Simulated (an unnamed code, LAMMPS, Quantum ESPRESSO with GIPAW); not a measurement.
# From local structure to NMR parameters in Si4Al6H4O19

The model is a hydrous aluminosilicate glass of 33 atoms, Si4Al6H4O19, relaxed by DFT.

```tsv
atom	surroundings	further	mean bond (Å)	bridge angle (°)
Al5	Al[5]	next 3 Al, 2 Si (an anion bridges three) (a shared edge)	1.873	115
Al6	Al[6]	next 5 Al, 4 Si (an anion bridges three) (a shared edge)	1.952	125
Al7	Al[4]	next 2 Al, 3 Si (an anion bridges three)	1.768	133
Al8	Al[4]	next 3 Al, 2 Si (an anion bridges three) (a shared edge)	1.775	155
Al9	Al[4]	next 2 Al, 3 Si (an anion bridges three)	1.763	124
Al10	Al[4]	next 3 Al, 2 Si (an anion bridges three) (a shared edge)	1.780	132
H11	H on an Al-O-Si bridge	next anion at 2.35 Å	0.983	-
H12	H on an Al-O-Al bridge	next anion at 1.91 Å	0.979	-
H13	H on an Al-O-Si bridge	next anion at 1.59 Å	1.009	-
H14	H of Si-OH	next anion at 2.76 Å	0.974	-
O15	Si-OH	-	1.662	-
O16	O on 3 (AlAlAl)	-	1.846	-
O17	bridging Al-O-Si	-	1.677	131
O18	bridging Al-O-Si	-	1.637	161
O19	bridging Al-O-Si	-	1.687	117
O20	O on 3 (AlAlAl)	-	1.846	-
O21	bridging Al-O-Si	-	1.680	146
O22	bridging Al-O-Si	-	1.663	147
O23	bridging Al-O-Si	-	1.675	163
O24	bridging Al-O-Si	-	1.678	114
O25	O on 3 (AlAlSi)	-	1.844	-
O26	bridging Al-O-Si	-	1.672	111
O27	O on 3 (AlSiSi)	-	1.828	-
O28	bridging Al-OH-Al	-	1.830	99
O29	bridging Al-O-Si	-	1.663	165
O30	bridging Al-OH-Si	-	1.783	123
O31	O on 3 (AlAlSi)	-	1.804	-
O32	bridging Al-OH-Si	-	1.814	125
O33	O on 3 (AlAlAl)	-	1.856	-
```

**Question.** What NMR parameters does DFT with PBE give for these sites (GIPAW shieldings, PAW field gradients)?

Reference lines, from the same functional and files: 17O: δ = (263.5 − σ) / 1.182, zero at liquid water, fitted to 7 measured sites in Al2O3, Li2SO4·H2O, MgO, Na2Si2O5 and SiO2, with a scatter of 5.0 ppm (standard error over the points kept); 27Al: δ = (560.1 − σ) / 0.902, zero at aqueous Al3+, fitted to 7 measured sites in Al2O3, Al2PO4(OH)3, Al2SiO5, AlOOH, AlPO4 and Na2Al2B2O7, with a scatter of 4.0 ppm (standard error over the points kept). Those crystals were relaxed in atoms and cell by the unnamed code on the PAW set used for this model (soft_1). The σ that goes into the lines is σ_iso plus the shape term of a spherical sample, 7.7 ppm here. No line is used for 1H: its fit to 5 measured sites scatters by 1.0 ppm, over our bar. Of the shifts, some of 27Al (fitted from 12.6 to 70.3 ppm) lie beyond the fitted range, where the error can exceed the scatter.

σ_iso holds no macroscopic shape term. C_Q is for 17O, 27Al and 2H.

```tsv
atom	σ_iso (ppm)	span (ppm)	δ_iso (ppm)	C_Q (MHz)	η_Q
Al5	512.7	101.3	44.0	-4.41	0.58
Al6	547.2	41.5	5.7	-8.42	0.44
Al7	489.9	63.3	69.2	15.23	0.43
Al8	502.4	38.6	55.4	8.78	0.81
Al9	485.0	65.0	74.7	10.58	0.37
Al10	498.7	70.3	59.4	-10.50	0.58
H11	16.79	20.2	-	0.252	0.10
H12	16.67	24.3	-	0.261	0.03
H13	11.55	34.1	-	0.179	0.11
H14	18.41	17.8	-	0.283	0.07
O15	227.3	52.9	24.1	-7.94	0.86
O16	183.3	65.9	61.3	3.61	0.47
O17	218.5	67.6	31.5	-4.13	0.61
O18	193.0	66.9	53.1	-4.87	0.06
O19	193.5	32.3	52.7	-3.82	1.00
O20	191.4	28.2	54.5	3.46	0.47
O21	200.3	68.5	46.9	-4.48	0.39
O22	195.7	74.8	50.8	-4.67	0.27
O23	216.2	75.9	33.5	-5.25	0.22
O24	204.5	54.0	43.4	-3.25	0.72
O25	191.6	52.1	54.3	4.20	0.28
O26	201.2	59.4	46.2	3.13	1.00
O27	168.9	49.1	73.5	5.72	0.34
O28	238.1	65.6	14.9	-6.97	0.65
O29	220.4	81.8	29.9	-5.22	0.25
O30	225.3	68.4	25.8	7.66	0.98
O31	183.1	60.2	61.5	4.37	0.78
O32	191.8	65.6	54.2	6.63	0.76
O33	206.5	49.2	41.7	3.03	0.83
```

Higher coordination shields Al: the mean shift drops by 21 to 38 ppm for each further neighbour, judged on single atoms in some classes. The shorter a proton's hydrogen bond, the less it is shielded (correlation +0.87 over 4 atoms). A cell this small, quenched at 20 K/ps, samples local units but gives no reliable shares of them. Strain and the lack of motion tend to raise the couplings of tetrahedral and modifier sites above measured ones. The protons were placed by hand on the quenched network, so some sit on bridging oxygens, where a real glass might have hydrolysed the bridge. In tests on four oxide crystals this set-up gave field gradients 4 to 9 % above those of a second PAW code at oxygen, and 6 % below at Al in corundum. Shieldings of H without the shape term lie 7.7 ppm below those of a spherical sample. Hydrogen's values are less sure: it is a fixed classical nucleus here, and the bulk susceptibility matters on its narrow scale. The k mesh (2×2×2, shifted) is coarse and was not converged for this cell.

Wall times in the study that this comes from, which may hold more runs than are used here (PBE, Al6Si4H4O19, 33 atoms, k-mesh 2×2×2), on shared hosts:

| program | run | cutoff | hardware | wall time |
| --- | --- | --- | --- | --- |
| unnamed code | SCF and fields at the nuclei | 420 eV | 4 threads of Arm Neoverse V1 | 11 s |

Each time is that of one step. Some steps read the files of earlier runs, which need not all be listed here.

[Logs are printed without paths, hosts, clocks, repeated set-up lines and the standing remarks that a program may print on its own settings, such as how far it seeks lower states.]

[Hosts, paths, dates, database ids (printed as entryN), source tags and the programs' standing remarks are cut or masked in the printed files.]

[Where a shifted k mesh is named, it is that of the shielding runs; field gradients and relaxations by the unnamed code can have run on the unshifted mesh.]

[This study's Quantum ESPRESSO runs used a patched development version (8.0dev).]
